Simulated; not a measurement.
# LiMg in the Bh ordering: electron–phonon coupling and resistivity, part 2 of 4

Each step names its level of theory.

So far. Step 2 (Relaxing cell and atoms): The largest force is now zero by symmetry and the largest stress component 0.046 GPa. Step 3 (Tight relaxation): The largest force is now zero by symmetry and the largest stress component 0.0090 GPa, small enough for phonons.

The structure was built from a prototype and need not be the compound's stable phase.

## (4) Phonons: q 2×2×1, k 6×6×3

Level of this step: DFT PBEsol, scalar-relativistic, plane waves, PAW.

Before any scattering is computed, the phonons show whether the structure is a minimum.

input.yaml

```yaml
crystal:
  lattice:
    - [3.1045372305, 2.8385e-06, 0.0]
    - [-1.5522710735, 2.6886066894, 0.0]
    - [0.0, 0.0, 5.0401045859]
  atoms:
    - { symbol: Li, position: [0.3333333333, 0.6666666667, 0.25] }
    - { symbol: Mg, position: [0.6666666667, 0.3333333333, 0.75] }
kpoints:
  mp_grid: { grid: [6, 6, 3] }
hamiltonian:
  xc: pbesol
scf:
  occupations: { method: methfessel_paxton, width: 0.2 }
output:
  eigenvalues: true
phonons:
  method: dfpt
  qmesh: [2, 2, 1]
  temperatures: { t_max: 1000, t_step: 50 }
  qpath:
    path:
      - [[0.0, 0.0, 0.0], [0.5, 0.0, 0.0], [0.33333333, 0.33333333, 0.0], [0.0, 0.0, 0.0], [0.0, 0.0, 0.5], [0.5, 0.0, 0.5], [0.33333333, 0.33333333, 0.5], [0.0, 0.0, 0.5]]
      - [[0.5, 0.0, 0.5], [0.5, 0.0, 0.0]]
      - [[0.33333333, 0.33333333, 0.5], [0.33333333, 0.33333333, 0.0]]
    npoints: 10
```

Launch:

```
$ dft run input.yaml --threads 4 --pin off --max-ram 8192MiB --backend cpu --events-out ev --progress --plain --runs-dir out
```

Numbers of over 12 decimals in the logs are rounded to 6 here.

What it wrote:

```text
[...]
Crystal: 2 atoms, lattice volume = 42.069 Å³
Basis set: ecut = 420 eV, 833 PW (Γ), exchange–correlation on 48×48×72 points (8 copies of the dense FFT grid, shifted against one another)
Bands: 11, of which v1, the nominal top of the filled ones, is band 7 counted from 1 (6 counted from 0)
Symmetry: 12 space group operations
k-points: 14 of 108 (time reversal used)
[...]
SCF iter   1: F=—  HF=-2115.157638 eV  |F-HF|=—  |Δ(HF+E_count)|=         —  Δρ=1.91e-3  dr2=8.93e-4  ethr=1.77e-3  ⟨swp⟩=5.0  Hψ=847  notcnv=0
[...]
SCF iter   8: F=-2115.156311 eV  HF=-2115.156311 eV  |F-HF|=1.36e-12  |Δ(HF+E_count)|=  7.28e-12  S|Δr|=    0.00e0  Δρ=2.04e-8  dr2=1.89e-13  ethr=1.00e-12  ⟨swp⟩=4.8  Hψ=510  notcnv=0
SCF 1 converged in 8 iterations: F = -2115.156311 eV  dr2 = 1.89e-13
[...]
phonons: the bands overlap, so this run is a metal and interpolates without the dipole-dipole term. If the crystal is really an insulator or semiconductor, its LO-TO splitting is missing
NSCF: frozen V_eff on 14 k-points
[...]
DFPT response loops at q = (0, 0, 0) (fractional): preconditioner auto → Kerker (q_TF=auto, 2.243 Å⁻¹) (partly filled bands, converged f_vac=0.000); β = 1.00, the filter's whole step (`scf.mixing.beta` (0.50) is not read by the response loops under this deck's `scf.mixing.preconditioner`; to damp them name `kerker` or `kerker_dos`, under which they read `scf.mixing.beta`, and type it under 1.00, their step now; both keys bind the ground state too); Broyden in place of MSR1
[...]
SCF converged after 8 iterations
Stability not checked: this state was not tested for a lower state beside it, because cold or Methfessel-Paxton smearing, or corrected tetrahedra, fill the levels in a way that the test cannot read (fill_not_monotonic; see scf.lower_state_search)
Free energy (F): -2115.156311 eV
[...]
Internal energy: -2115.149729 eV  (E = F + TS)
E sigma→0 (E₀):  -2115.154666 eV
Entropy (-TS):   -0.006582 eV (-3.291 meV/atom)
Fermi energy:    3.865511 eV
[...]
--- Band table (eV; the first three rows and the last of 14) ---
  k-point 0: bands = [... 3 lower, -38.9316, -38.9316, -2.2153, 2.6820, 4.6699, 15.1277, 15.1277, 16.9067]
  k-point 1: bands = [... 3 lower, -38.9316, -38.9316, -1.8846, 0.9424, 7.7327, 13.0490, 15.6881, 15.6881]
  k-point 2: bands = [... 3 lower, -38.9400, -38.9337, -1.6694, 3.2254, 5.0140, 11.1867, 13.3753, 15.0118]
  k-point 13: bands = [... 3 lower, -38.9551, -38.9448, 4.2556, 4.3423, 4.7917, 6.4353, 6.9874, 8.3621]
--- Phonons (Γ-DFPT): 4 representative perturbations + reference (Σ response iterations 12) ---
  ASR residual: 2.621e-5 → 0.000e0 eV/Å²; symmetrization residual: 7.848e-7 eV/Å²
  ASR residual per site (eV/Å²): 2.62e-6 2.62e-5
  Γ frequencies (cm⁻¹): 0.00 0.00 0.00 146.41 146.41 313.20
--- Phonons (arbitrary-q DFPT): 2 irreducible q on the 2×2×1 mesh ---
  q = [0.0000, 0.0000, 0.0000] (star 1, of the zone-centre solve; hermiticity 4.03e-7, symmetrization 2.01e-7): -0.00 0.00 0.00 146.41 146.41 313.20
  q = [0.0000, -0.5000, 0.0000] (star 3, 6 solved perturbations in 212 linear systems a pass and spin channel, the states on 40 of 108 k-point pairs; hermiticity 3.57e-7, symmetrization 2.99e-8): 115.22 130.64 226.05 263.54 296.29 302.29
  sum rule: each row above includes the acoustic sum rule's correction from the zone centre's row sums; it moved no ω² by more than (0.54 cm⁻¹)²
  mesh force constants: q→R imaginary residual 7.59e-18; ASR residual 2.621e-5 → 0.000e0 eV/Å²; symmetrization residual 3.109e-15 eV/Å²
  interpolated dispersion: 93 rows × 6 modes
  density of states and harmonic sums: on the 24×24×12 q-mesh, interpolated from the force constants of a 2×2×1 supercell (no non-analytic term)
  largest difference from the sums on the solved wave vectors: F 1.13e-1 eV, S 1.77e-4 and C_V 6.46e-5 eV/K
  zero-point energy: 0.076520 eV/cell   skipped modes (ω ≤ 0): 3   left out of the sums: 7.23e-5 of the cell's modes: C_V's classical limit lies that fraction below 3 k_B per atom; for a crystal, a wire or a layer, F and S can be off by more, and a phonons.interpolated_qmesh denser along its periods is the remedy for the sampling
```

Wall time 3.6 s (4 threads of Arm Neoverse V2, shared host); peak memory 0.39 GiB; 12 s of CPU time.

This step gave:

```yaml
zero_point_energy: 0.07652 eV/cell
share_of_imaginary_modes_in_the_plain_interpolation_between_solved_wavevectors: 0
highest_frequency_solved_or_plainly_interpolated: 313.2 cm⁻¹
debye_temperature_second_moment: 403 K
```

Solved on the 2×2×1 mesh alone; all other wavevectors are interpolated, and an axis with one point has no dispersion of its own. Phonon branches along the path, in cm⁻¹:

| point | branch 1 | branch 2 | branch 3 | branch 4 | branch 5 | branch 6 |
| --- | --- | --- | --- | --- | --- | --- |
| Γ | 0 | 0 | 0 | 146 | 146 | 313 |
| halfway | 82 | 86 | 183 | 190 | 240 | 307 |
| M | 115 | 131 | 226 | 264 | 296 | 302 |
| halfway | 138 | 161 | 239 | 257 | 294 | 294 |
| K | 147 | 213 | 231 | 266 | 281 | 290 |
| halfway | 99 | 116 | 182 | 217 | 251 | 304 |
| Γ | 0 | 0 | 0 | 146 | 146 | 313 |
| halfway | 45 | 45 | 97 | 139 | 139 | 298 |
| A | 69 | 69 | 129 | 129 | 148 | 276 |
| halfway | 124 | 147 | 166 | 193 | 232 | 282 |
| L | 147 | 162 | 196 | 264 | 289 | 302 |
| halfway | 147 | 188 | 222 | 255 | 289 | 293 |
| H | 147 | 231 | 231 | 266 | 266 | 290 |
| halfway | 144 | 147 | 183 | 206 | 245 | 284 |
| A | 69 | 69 | 129 | 129 | 148 | 276 |
| jump to L | 147 | 162 | 196 | 264 | 289 | 302 |
| halfway | 135 | 139 | 215 | 264 | 293 | 302 |
| M | 115 | 131 | 226 | 264 | 296 | 302 |
| jump to H | 147 | 231 | 231 | 266 | 266 | 290 |
| halfway | 147 | 220 | 231 | 266 | 275 | 290 |
| K | 147 | 213 | 231 | 266 | 281 | 290 |

The phonon branches as a text plot (rows in cm⁻¹):

```
    307 |******  *       ********         **             ****
    294 |      **********                **********      ********
    281 |     *     *****        ********     * *********      **
    268 |    *   *  ***  *                **   *   *     ********
    254 |      ** **   ** *            * *  *** *
    241 |          **    *              *     * ***
    228 |     * ***  ***              *      * *   *       ******
    215 |   ****     *  * *            *    * * * * *     *    **
    202 |    *      * *  * *               * *   * *     *
    189 |  *           *              * ***       *  *
    176 |   *      *      ***        * *    *       *
    163 | **            *   *         *   **       ** *
    150 |** *       ***      ***  ************************   ****
    137 |        ***   * *      ** *** *              **  ***
    124 |      ***      *  *     **   *             *   *  *
    111 |  *  ***        **         *                 *     *
     98 |    **           *          *               *
     85 | *                 *   *  **                 **
     72 |   *              *      **                   **
     59 |  *               *     *
     46 |*                  ** *
     33 | *                     *
     20 |*                   * *
      7 |                     *
         Γ      M    K        Γ   A       L    H       A|L M|H  K
```

Lowest modes at the softest wavevector of the mesh. The modes at q = (0.000, 0.500, 0.000) (shares of kinetic energy by element, %):

| mode | frequency (cm⁻¹) | Li % | Mg % |
| --- | --- | --- | --- |
| 1 | 115.2 | 34 | 66 |
| 2 | 130.6 | 6 | 94 |
| 3 | 226.1 | 66 | 34 |
| 4 | 263.5 | 0 | 100 |
| 5 | 296.3 | 94 | 6 |
| 6 | 302.3 | 100 | 0 |

Displacements in mode 1 (115.2 cm⁻¹), the largest set to 1, in the home cell:
```
Li1 1.00 0.00 0.00
Mg2 0.74 0.00 0.00
```

Displacements in mode 5 (296.3 cm⁻¹), the largest set to 1, in the home cell:
```
Li1  0.00  0.00 -1.00
Mg2  0.00  0.00  0.14
```

Among the solved wavevectors the lowest mode, translations apart, is 115 cm⁻¹, so these are real on this k mesh.

## (5) Electron–phonon run: q 2×2×1, k 6×6×3, scattering 12×12×8

The cheapest meshes give a first estimate and the cost of a run.

Changes to input.yaml since step 4:

```diff
@@ -26 +26,5 @@
     npoints: 10
+  electrical_resistivity:
+    mesh: [12, 12, 8]
+    temperatures: [20.0, 50.0, 77.0, 100.0, 150.0, 200.0, 300.0, 400.0, 600.0, 800.0]
+  electron_occupations: "off"
```

What it wrote:

```text
[...]
Crystal: 2 atoms, lattice volume = 42.069 Å³
Basis set: ecut = 420 eV, 833 PW (Γ), exchange–correlation on 48×48×72 points (8 copies of the dense FFT grid, shifted against one another)
Bands: 11, of which v1, the nominal top of the filled ones, is band 7 counted from 1 (6 counted from 0)
Symmetry: 12 space group operations
k-points: 14 of 108 (time reversal used)
[...]
SCF iter   1: F=—  HF=-2115.157638 eV  |F-HF|=—  |Δ(HF+E_count)|=         —  Δρ=1.91e-3  dr2=8.93e-4  ethr=1.77e-3  ⟨swp⟩=5.0  Hψ=847  notcnv=0
[...]
SCF iter   8: F=-2115.156311 eV  HF=-2115.156311 eV  |F-HF|=1.36e-12  |Δ(HF+E_count)|=  7.28e-12  S|Δr|=    0.00e0  Δρ=2.04e-8  dr2=1.89e-13  ethr=1.00e-12  ⟨swp⟩=4.8  Hψ=510  notcnv=0
SCF 1 converged in 8 iterations: F = -2115.156311 eV  dr2 = 1.89e-13
[...]
SCF iter   1: F=—  HF=-2115.157638 eV  |F-HF|=—  |Δ(HF+E_count)|=         —  Δρ=1.91e-3  dr2=8.93e-4  ethr=1.77e-3  ⟨swp⟩=5.0  Hψ=847  notcnv=0
[...]
SCF iter   8: F=-2115.156311 eV  HF=-2115.156311 eV  |F-HF|=9.09e-13  |Δ(HF+E_count)|=  7.28e-12  S|Δr|=    0.00e0  Δρ=2.06e-8  dr2=2.07e-13  ethr=1.00e-12  ⟨swp⟩=2.4  Hψ=307  notcnv=0
SCF 2 converged in 8 iterations: F = -2115.156311 eV  dr2 = 2.07e-13
[...]
SCF converged after 8 iterations
[...]
Free energy (F): -2115.156311 eV
[...]
Internal energy: -2115.149729 eV  (E = F + TS)
E sigma→0 (E₀):  -2115.154666 eV
Entropy (-TS):   -0.006582 eV (-3.291 meV/atom)
Fermi energy:    3.865511 eV
[...]
--- Band table (eV; the first three rows and the last of 14) ---
  k-point 0: bands = [... 3 lower, -38.9316, -38.9316, -2.2153, 2.6820, 4.6699, 15.1277, 15.1277, 16.9067]
  k-point 1: bands = [... 3 lower, -38.9316, -38.9316, -1.8846, 0.9424, 7.7327, 13.0490, 15.6881, 15.6881]
  k-point 2: bands = [... 3 lower, -38.9400, -38.9337, -1.6694, 3.2254, 5.0140, 11.1867, 13.3753, 15.0118]
  k-point 13: bands = [... 3 lower, -38.9551, -38.9448, 4.2556, 4.3423, 4.7917, 6.4353, 6.9874, 8.3621]
[...]
ASR residual: 2.541e-5 → 0.000e0 eV/Å²; symmetrization residual: 1.293e-7 eV/Å²
  ASR residual per site (eV/Å²): 3.28e-6 2.54e-5
  Γ frequencies (cm⁻¹): 0.00 0.00 0.00 146.41 146.41 313.20
--- Phonons (arbitrary-q DFPT): 2 irreducible q on the 2×2×1 mesh ---
[...]
interpolated dispersion: 93 rows × 6 modes
[...]
--- Electrical resistivity: potentials and phonons of a 2×2×1 supercell ---
  scattering by harmonic phonons alone, with no dipole-dipole term; scattering by other electrons, impurities, surfaces and spin disorder is left out, and so is spin–orbit coupling
  the resistivity is that of a variational response, whose dependence on the energy is improved iteratively
  at the Fermi level of each mesh (of a tensor a third of its trace):
           mesh   spin    states/(eV spin)  plasma energy (eV)         λ      λ_tr    ħω_log (meV)
        12×12×8                     0.4537              6.4716    0.4162    0.3748          18.652
          6×6×4                     0.3329              5.1871    0.2861    0.2699          20.881
  resistivity on the deck's mesh, µΩ·cm:
     T (K)       trace/3  mesh converged            xx            yy            zz    lowest order   relaxation time
     20.00     7.4365e-3              no     8.2717e-3     8.2716e-3     5.7661e-3       2.6901e-2         1.0456e-2
     50.00     3.2512e-1              no     3.2825e-1     3.2825e-1     3.1887e-1       4.8415e-1         3.6935e-1
     77.00      1.0706e0              no      1.0516e0      1.0516e0      1.1087e0        1.3384e0          1.1852e0
    100.00      1.9100e0              no      1.8593e0      1.8593e0      2.0113e0        2.2191e0          2.0969e0
    150.00      3.9290e0              no      3.7861e0      3.7861e0      4.2149e0        4.2476e0          4.2895e0
    200.00      5.9323e0              no      5.6869e0      5.6868e0      6.4232e0        6.2544e0          6.4680e0
    300.00      9.7494e0              no      9.3061e0      9.3061e0      1.0636e1        1.0135e1          1.0625e1
    400.00      1.3430e1              no      1.2802e1      1.2802e1      1.4687e1        1.3920e1          1.4639e1
    600.00      2.0644e1              no      1.9661e1      1.9661e1      2.2611e1        2.1389e1          2.2523e1
    800.00      2.7746e1              no      2.6403e1      2.6403e1      3.0432e1        2.8782e1          3.0317e1
  mean free path at 20 K (of a tensor a third of its trace): 33770 nm by what each carries, 15552 by the Fermi surface alone
[...]
Hall coefficient in a weak field at 200 K (a third of the trace): -5.060e-11 m³/C (as a tensor it moves by 46.7 % between the two finest meshes); by each state's relaxation time: -5.708e-11 m³/C; by a constant relaxation time: -1.011e-10 m³/C
[...]
the resistivity times a path that all electrons share, by the Fermi surface of the deck's mesh alone (a third of the trace): 1.096e-15 Ω·m²
  not converged in the mesh (λ; λ_tr; the resistivity at 20 K by 56.75 %; the resistivity at 50 K by 18.67 %; the resistivity at 77 K by 8.09 %; the resistivity at 100 K by 11.24 %; the resistivity at 150 K by 14.30 %; the resistivity at 200 K by 15.41 %; the resistivity at 300 K by 16.13 %; the resistivity at 400 K by 16.50 %; the resistivity at 600 K by 17.12 %; the resistivity at 800 K by 17.37 %): between neighbo [...]
  vibrations of 4 cells: unjudged by the run; compare a larger repeat
  the changes of the potential over all sites missed a rigid shift's by 0.00 % (the site terms' by 0.02 %)
  between the force constants' wavevectors the phonons are obtained by Fourier interpolation alone: phonons.electron_occupations is off
```

Elapsed: 15 s, on 4 threads; peak memory 0.49 GiB; 52 s of CPU time.

Numbers from this step:

```
resistivity at 300 K                 : 9.749 μΩ cm, mean of the axes
coupling constant λ                  : 0.4162
density of states at the Fermi level : 0.4537 states/eV a spin and cell
log mean phonon energy ħω_log        : 18.65 meV
transport coupling constant λ_tr     : 0.3912, 0.3912, 0.3421 (xx, yy, zz)
Drude plasma energy                  : 6.737, 6.737, 5.906 eV (xx, yy, zz)
resistivity times mean free path     : 9.889, 9.889, 13.12 × 10⁻¹⁶ Ω m² (xx, yy, zz)
second-moment phonon energy ħω₂      : 22.98 meV, from the broadened α²F curve
coupling λ by branch                 : 0.0977, 0.0926, 0.0699, 0.0657, 0.0527, 0.0376 (branches by rank of frequency)
```

Some points of the scattering mesh along the symmetry lines, up to three branches each (those of largest λ), at most 39 rows; the frequencies are those of the scattering step, which can differ from the solved and plainly interpolated ones; single rows converge slowly. Mode couplings:

| q1 | q2 | q3 | branch | ħω (meV) | λ_q | half width (meV) |
| --- | --- | --- | --- | --- | --- | --- |
| 0.3333 | 0 | 0 | 1 | 12.37 | 0.202 | 0.0442 |
| 0.3333 | 0 | 0 | 2 | 13.55 | 0.06 | 0.0157 |
| 0.3333 | 0 | 0 | 4 | 28.04 | 0.111 | 0.124 |
| 0.3333 | 0.3333 | 0 | 3 | 28.6 | 0.0562 | 0.0655 |
| 0.3333 | 0.3333 | 0 | 4 | 32.98 | 0.0564 | 0.0875 |
| 0.3333 | 0.3333 | 0 | 5 | 34.81 | 0.0555 | 0.0959 |
| 0 | 0 | 0.125 | 1 | 2.93 | 0.439 | 0.00536 |
| 0 | 0 | 0.125 | 2 | 2.93 | 0.439 | 0.00536 |
| 0 | 0 | 0.125 | 3 | 6.26 | 0.377 | 0.021 |
| 0.0833 | 0 | 0.5 | 3 | 16.69 | 0.238 | 0.0944 |
| 0.0833 | 0 | 0.5 | 4 | 18.25 | 0.218 | 0.103 |
| 0.0833 | 0 | 0.5 | 5 | 18.29 | 0.133 | 0.0633 |
| 0.4167 | 0 | 0.5 | 1 | 18.2 | 0.0979 | 0.0462 |
| 0.4167 | 0 | 0.5 | 4 | 31.65 | 0.0673 | 0.0961 |
| 0.4167 | 0 | 0.5 | 6 | 36.43 | 0.0368 | 0.0696 |
| 0.25 | 0.25 | 0.5 | 1 | 18.19 | 0.118 | 0.0559 |
| 0.25 | 0.25 | 0.5 | 2 | 23.85 | 0.0485 | 0.0393 |
| 0.25 | 0.25 | 0.5 | 6 | 35.79 | 0.0539 | 0.0985 |
| 0.5 | 0 | 0.375 | 1 | 17.9 | 0.0963 | 0.044 |
| 0.5 | 0 | 0.375 | 4 | 32.69 | 0.0547 | 0.0833 |
| 0.5 | 0 | 0.375 | 6 | 37.47 | 0.0397 | 0.0795 |
| 0.3333 | 0.3333 | 0.5 | 1 | 18.18 | 0.0925 | 0.0436 |
| 0.3333 | 0.3333 | 0.5 | 2 | 28.6 | 0.0415 | 0.0484 |
| 0.3333 | 0.3333 | 0.5 | 3 | 28.6 | 0.0415 | 0.0484 |
| 0.3333 | 0.3333 | 0 | 3 | 28.6 | 0.0562 | 0.0655 |
| 0.3333 | 0.3333 | 0 | 4 | 32.98 | 0.0564 | 0.0875 |
| 0.3333 | 0.3333 | 0 | 5 | 34.81 | 0.0555 | 0.0959 |

By its own test the run is not converged in the mesh. λ = 0.416 and 9.75 μΩ cm at 300 K. The run's own test puts 16 % between its two finest meshes on the component of the resistivity at 300 K that moves most, so it is not converged. By the run's own test λ moves by 31 % between its two finest scattering meshes.

## (6) Coupling and resistivity: q 3×3×1, k 9×9×4, scattering 12×12×8

The next rung changes the q mesh, which sets the reach of the force constants and couplings; the k mesh of the density and its response.

Changes to input.yaml since step 5:

```diff
@@ -9,3 +9,3 @@
 kpoints:
-  mp_grid: { grid: [6, 6, 3] }
+  mp_grid: { grid: [9, 9, 4] }
 hamiltonian:
@@ -18,3 +18,3 @@
   method: dfpt
-  qmesh: [2, 2, 1]
+  qmesh: [3, 3, 1]
   temperatures: { t_max: 1000, t_step: 50 }
@@ -29,2 +29 @@
     temperatures: [20.0, 50.0, 77.0, 100.0, 150.0, 200.0, 300.0, 400.0, 600.0, 800.0]
-  electron_occupations: "off"
```

What it wrote:

```text
[...]
Crystal: 2 atoms, lattice volume = 42.069 Å³
Basis set: ecut = 420 eV, 833 PW (Γ), exchange–correlation on 48×48×72 points (8 copies of the dense FFT grid, shifted against one another)
Bands: 11, of which v1, the nominal top of the filled ones, is band 7 counted from 1 (6 counted from 0)
Symmetry: 12 space group operations
k-points: 36 of 324 (time reversal used)
[...]
400.00      1.3089e1              no      1.2584e1      1.2584e1      1.4100e1        1.3609e1          1.4082e1
    600.00      2.0121e1              no      1.9324e1      1.9324e1      2.1715e1        2.0912e1          2.1672e1
    800.00      2.7032e1              no      2.5938e1      2.5938e1      2.9220e1        2.8131e1          2.9164e1
[...]
vibrations of 9 cells: unjudged by the run; compare a larger repeat
[...]
[key lines of the parts left out:]
SCF converged after 8 iterations
Free energy (F): -2115.132548 eV
Fermi energy:    3.579049 eV
```

It took 30 s on 4 threads; peak memory 0.57 GiB.

This step gave:

- zero point energy: 0.07716 eV/cell
- highest frequency, solved or plainly interpolated: 318.2 cm⁻¹
- Debye temperature (second moment): 406 K
- resistivity at 300 K: 9.496 μΩ cm, mean of the axes
- coupling constant λ: 0.4031
- density of states at the Fermi level: 0.4545 states/eV a spin and cell
- log mean phonon energy ħω_log: 18.74 meV
- transport coupling constant λ_tr: 0.3856, 0.3856, 0.3298 (xx, yy, zz)
- Drude plasma energy: 6.732, 6.732, 5.911 eV (xx, yy, zz)
- resistivity times mean free path: 9.894, 9.894, 13.11 × 10⁻¹⁶ Ω m² (xx, yy, zz)
- second-moment phonon energy ħω₂: 23.1 meV, from the broadened α²F curve
- coupling λ by branch: 0.0977, 0.09, 0.0683, 0.0629, 0.0439, 0.0402 (branches by rank of frequency)

Some states were left unconverged by the eigensolver. By its own test the run is not converged in the mesh. λ = 0.403 and 9.50 μΩ cm at 300 K, against 0.416 and 9.75 in the run with q 2×2×1, k 6×6×3, scattering 12×12×8 (-3.1 % and -2.6 %). The run's own test puts 15 % between its two finest meshes on the component of the resistivity at 300 K that moves most, more than that change; on the next coarser mesh the mean ρ changes by -3.4 % between the two runs, against -2.6 % on the finest. By the run's own test λ moves by 32 % between its two finest scattering meshes.

(Continued in part 3 of 4.)

[Logs are printed without paths, hosts, clocks, repeated set-up lines and the standing remarks that a program may print on its own settings, such as how far it seeks lower states.]

[Hosts, paths, dates, database ids (printed as entryN), source tags and the programs' standing remarks are cut or masked in the printed files.]
